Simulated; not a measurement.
# Simulated STM of Al(110)-(2x1)-O added row, part 4 of 4

Wanted: filled- and empty-state images of Al(110)-(2x1)-O added row.

Plane-wave DFT, PBE-D3(BJ), built-in PAW (the session's first sound run).

So far, work function, upper face (eV): step 2 (relaxing the slab, PBE D3(BJ)) 4.04; step 3 (images and spectra, PBE D3(BJ)) 4.08; step 4 (another functional: hamiltonian.xc = "lda") 4.22; step 5 (another functional: hamiltonian.xc = "rpbe") 4.03.

## Step 6: Varying the input

This step: plane-wave DFT, PBE-D3(BJ), built-in PAW; Tersoff-Hamann images.

A run with a changed input: it repeats the earlier run that gave the images with kpoints.mp_grid.grid from [16, 10, 1] to [4, 3, 1]; its output block differs too.

Contents of input.yaml:

```yaml
crystal:
  lattice:
    - [4.05, 0.0, 0.0]
    - [0.0, 5.7275649276, 0.0]
    - [0.0, 0.0, 22.8275649276]
  atoms:
    - { symbol: Al, position: [0.0, 0.0, 0.3723568426] }
    - { symbol: Al, position: [0.0, 0.5, 0.3723568426] }
    - { symbol: Al, position: [0.5, 0.25, 0.4350832541] }
    - { symbol: Al, position: [0.5, 0.75, 0.4350832541] }
    - { symbol: Al, position: [0.0, 0.0, 0.4933096197] }
    - { symbol: Al, position: [0.0, 0.5, 0.5000498335] }
    - { symbol: Al, position: [0.5, 0.2669795877, 0.5557107987] }
    - { symbol: Al, position: [0.5, 0.7330204123, 0.5557107987] }
    - { symbol: Al, position: [0.0, 0.0, 0.6211210949] }
    - { symbol: O, position: [0.5, 0.0, 0.6058090589] }
kpoints:
  mp_grid: { grid: [4, 3, 1] }
hamiltonian:
  xc: pbe
  dispersion: d3bj
scf:
  occupations: { method: fermi_dirac, width: 0.05 }
  convergence: { dr2_threshold: 1.0e-09 }
  n_extra_bands: 22
efield:
  axis: 3
  dipole_correction: true
  ramp_position: 0.97
  ramp_width: 0.06
output:
  band_densities: [{ e_range: [-1.0, 0] }, { e_range: [0, 1.0] }]
  write_potential: true
  write_density: true
  volumetric_format: npy
```

Run with:

```sh
$ dft run input.yaml --threads 2 --pin off --max-ram 3072MiB --backend cpu --events-out ev --progress --plain --runs-dir out
```

Numbers of over 12 decimals in the logs are rounded to 6 here.

The program printed:

```text
[...]
Crystal: 10 atoms, lattice volume = 529.523 Å³
Basis set: ecut = 420 eV, 10391 PW (Γ)
Bands: 39, of which v1, the nominal top of the filled ones, is band 17 counted from 1 (16 counted from 0)
Symmetry: 4 space group operations
[...]
k-points: 6 of 12
[...]
SCF iter   1: F=—  HF=-5404.536069 eV  |F-HF|=—  |Δ(HF+E_count)|=         —  Δρ=3.20e-3  dr2=3.77e-1  ethr=1.77e-3  p=-0.025 e·Å  D=-8.66e-3 V/Å  ΔV_dip=0.20 eV  dr2_dipole=2.06e-2  V_vac-E_F(+/−)=4.29/4.09 eV  ⟨swp⟩=8.3  Hψ=1382  notcnv=0  defer=38
[...]
SCF iter  10: F=-5404.498096 eV  HF=-5404.498096 eV  |F-HF|=2.79e-10  |Δ(HF+E_count)|=   2.90e-9  Δρ=1.46e-7  dr2=3.65e-10  ethr=3.03e-12  p=-0.004 e·Å  D=-1.48e-3 V/Å  ΔV_dip=0.03 eV  dr2_dipole=8.43e-11  V_vac-E_F(+/−)=4.07/4.04 eV  ⟨swp⟩=17.7  Hψ=1524  notcnv=0
SCF 1 converged in 10 iterations: F = -5404.498096 eV  dr2 = 3.65e-10
[...]
SCF converged after 10 iterations
Free energy (F): -5404.498096 eV
[...]
Internal energy: -5404.462369 eV  (E = F + TS)
E sigma→0 (E₀):  -5404.480233 eV
Entropy (-TS):   -0.035727 eV (-3.573 meV/atom)
Fermi energy:    -0.441689 eV
Dipole field:    D = -0.001484 V/Å  (p = -0.004343 e·Å, saw-weighted, corrected)
Work function:   Φ+ = 4.0714 eV   Φ− = 4.0376 eV
[...]
--- Band table (eV; the first three rows and the last of 6) ---
  k-point 0: bands = [... 13 lower, -1.2617, -0.8244, -0.2042, -0.1868, 0.1343, 1.3606, 1.3678, 1.5800, ... 18 higher]
  k-point 1: bands = [... 13 lower, -0.8002, -0.7608, -0.4755, -0.0841, 0.2633, 0.3729, 0.9575, 1.3916, ... 18 higher]
  k-point 2: bands = [... 13 lower, -1.8009, -1.6172, -1.3985, -0.7140, -0.0169, 0.4671, 0.7981, 0.9263, ... 18 higher]
  k-point 5: bands = [... 13 lower, -1.8790, -1.3955, -0.7551, -0.5855, -0.4315, 0.4014, 0.5384, 1.3609, ... 18 higher]
--- Band densities, each state counted as filled ---
  window                                       electrons  max residual (eV)  cut levels
  e_range: [-1, 0]                              4.833333             8.7e-6           0
  e_range: [0, 1]                               4.666667             3.9e-4           0
```

Wall time 13 s (2 threads of Arm Neoverse N1, shared host); peak memory 0.62 GiB.

| quantity | this run | earlier run | difference |
| --- | --- | --- | --- |
| work function, upper face (eV) | 4.071 | 4.080 | -0.0084 |
| work function, lower face (eV) | 4.038 | 4.060 | -0.022 |
| dipole along the normal (e·Å) | -0.004343 | -0.002596 | -0.0017 |
| decay constant at -1 V (Å⁻¹) | 1.191 | 1.198 | -0.0067 |
| corrugation at -1 V, setpoint from 3 Å (Å) | 1.869 | 1.783 | 0.086 |
| decay constant at +1 V (Å⁻¹) | 0.9557 | 0.9697 | -0.014 |
| corrugation at +1 V, setpoint from 3 Å (Å) | 1.340 | 1.584 | -0.24 |

What moves beyond 0.01 in its unit (for the dipole 0.5 % and 5e-5 e·Å, for corrugations under 0.1 Å a tenth of their size): dipole along the normal (-0.00175 e·Å), corrugation at +1 V, setpoint from 3 Å (-0.244 Å), corrugation at -1 V, setpoint from 3 Å (+0.0862 Å), work function, lower face (-0.022 eV) and decay constant at +1 V (-0.0139 Å⁻¹).

The change shows in the results, which are not taken further.

## Step 7: Varying the input

Another changed input: it repeats the earlier run that gave the images with efield.dipole_correction from true to false and efield.amplitude to 0.1; its output block differs too.

input.yaml, as its differences from that of step 6:

```diff
@@ -17,3 +17,3 @@
 kpoints:
-  mp_grid: { grid: [4, 3, 1] }
+  mp_grid: { grid: [16, 10, 1] }
 hamiltonian:
@@ -27,5 +27,6 @@
   axis: 3
-  dipole_correction: true
+  dipole_correction: false
   ramp_position: 0.97
   ramp_width: 0.06
+  amplitude: 0.1
 output:
```

The program printed:

```text
[...]
Crystal: 10 atoms, lattice volume = 529.523 Å³
Basis set: ecut = 420 eV, 10391 PW (Γ)
Bands: 39, of which v1, the nominal top of the filled ones, is band 17 counted from 1 (16 counted from 0)
Symmetry: 4 space group operations
[...]
k-points: 54 of 160
[...]
SCF iter   1: F=—  HF=-5404.580546 eV  |F-HF|=—  |Δ(HF+E_count)|=         —  Δρ=5.42e-3  dr2=3.18e0  ethr=1.77e-3  p=-0.025 e·Å  V_vac-E_F(+/−)=5.16/3.07 eV  ⟨swp⟩=8.3  Hψ=12478  notcnv=0  defer=411
[...]
SCF iter   9: F=-5404.461378 eV  HF=-5404.461378 eV  |F-HF|=4.91e-11  |Δ(HF+E_count)|=   4.18e-9  Δρ=8.69e-8  dr2=1.07e-10  ethr=3.03e-12  p=0.172 e·Å  V_vac-E_F(+/−)=5.03/3.07 eV  ⟨swp⟩=19.6  Hψ=13939  notcnv=0
SCF 1 converged in 9 iterations: F = -5404.461378 eV  dr2 = 1.07e-10
[...]
SCF converged after 9 iterations
Free energy (F): -5404.461378 eV
[...]
Internal energy: -5404.425215 eV  (E = F + TS)
E sigma→0 (E₀):  -5404.443296 eV
Entropy (-TS):   -0.036163 eV (-3.616 meV/atom)
Fermi energy:    -0.465069 eV
Dipole field:    D = 0.058919 V/Å  (p = 0.172417 e·Å, saw-weighted)
Work function:   not extracted (applied field tilts the vacuum); planar V_es + V_field profile in the machine report
[...]
--- Band table (eV; the first three rows and the last of 54) ---
  k-point 0: bands = [... 13 lower, -1.3540, -0.9006, -0.2442, -0.2212, 0.1157, 1.2579, 1.3241, 1.4508, ... 18 higher]
  k-point 1: bands = [... 13 lower, -1.4062, -1.0500, -0.2297, -0.0149, 0.2678, 0.6268, 1.0460, 1.8857, ... 18 higher]
  k-point 2: bands = [... 13 lower, -1.4464, -0.9919, -0.3065, 0.0583, 0.1352, 0.6020, 0.7949, 1.5537, ... 18 higher]
  k-point 53: bands = [... 13 lower, -1.8084, -1.5569, -0.4974, -0.0746, 0.3264, 0.8732, 0.9889, 1.0011, ... 18 higher]
--- Band densities, each state counted as filled ---
  window                                       electrons  max residual (eV)  cut levels
  e_range: [-1, 0]                              4.100000             7.9e-6           0
  e_range: [0, 1]                               4.737500             4.6e-4           0
```

The job ended after 2.1 min (2 threads; peak memory 1.5 GiB).

| quantity | this run | earlier run | difference |
| --- | --- | --- | --- |
| dipole along the normal (e·Å) | 0.1724 | -0.002596 | 0.18 |
| decay constant at -1 V (Å⁻¹) | 1.258 | 1.198 | 0.060 |
| corrugation at -1 V, setpoint from 3 Å (Å) | 1.740 | 1.783 | -0.043 |
| decay constant at +1 V (Å⁻¹) | 1.044 | 0.9697 | 0.074 |
| corrugation at +1 V, setpoint from 3 Å (Å) | 1.533 | 1.584 | -0.051 |

The applied field differs between the two, so the dipoles differ in any case.

With the dipole correction off, the periodic images add a field of their own to the typed one.

Besides the dipole, what moves beyond 0.01 in its unit (for the dipole 0.5 % and 5e-5 e·Å, for corrugations under 0.1 Å a tenth of their size): decay constant at +1 V (+0.0741 Å⁻¹), decay constant at -1 V (+0.06 Å⁻¹), corrugation at +1 V, setpoint from 3 Å (-0.0509 Å) and corrugation at -1 V, setpoint from 3 Å (-0.0427 Å).

These numbers are not those of the isolated slab.

## Step 8: Outcome

| Property | Result |
| --- | --- |
| work function | 4.08 eV |
| filled states, sample bias -0.3 V, setpoint the mean density at 4.5 Å | corrugation 1.2 Å, highest over Al |
| filled states, sample bias -1 V, setpoint the mean density at 3 Å | corrugation 1.8 Å, highest over Al |
| filled states, sample bias -1 V, setpoint the mean density at 4.5 Å | corrugation 1.1 Å, highest over Al |
| filled states, sample bias -2 V, setpoint the mean density at 3 Å | corrugation 1.5 Å, highest over Al |
| filled states, sample bias -2 V, setpoint the mean density at 4.5 Å | corrugation 0.93 Å, highest over Al |
| empty states, sample bias +0.3 V, setpoint the mean density at 3 Å | corrugation 1.5 Å, highest over Al |
| empty states, sample bias +0.3 V, setpoint the mean density at 4.5 Å | corrugation 1.0 Å, highest over Al |
| empty states, sample bias +1 V, setpoint the mean density at 3 Å | corrugation 1.6 Å, highest over Al |
| empty states, sample bias +1 V, setpoint the mean density at 4.5 Å | corrugation 0.72 Å, highest over Al |
| empty states, sample bias +2 V, setpoint the mean density at 3 Å | corrugation 1.3 Å, highest over Al |
| empty states, sample bias +2 V, setpoint the mean density at 4.5 Å | corrugation 0.67 Å, highest over Al |

In words: The bright spots lie over Al in the filled states and over Al in the empty states, with corrugations from 0.67 to 1.8 Å. Between 3 and 5 Å the density falls as exp(−2κz) with κ from 0.93 to 1.20 Å⁻¹, so the current drops by a factor of 6.4 to 11 per ångström. The Tersoff-Hamann model takes an s-wave tip and leaves out forces between tip and sample. The in-plane cell was held at the value typed in, not relaxed.

[Logs are printed without paths, hosts, clocks, repeated set-up lines and the standing remarks that a program may print on its own settings, such as how far it seeks lower states.]

[Hosts, paths, dates, database ids (printed as entryN), source tags and the programs' standing remarks are cut or masked in the printed files.]
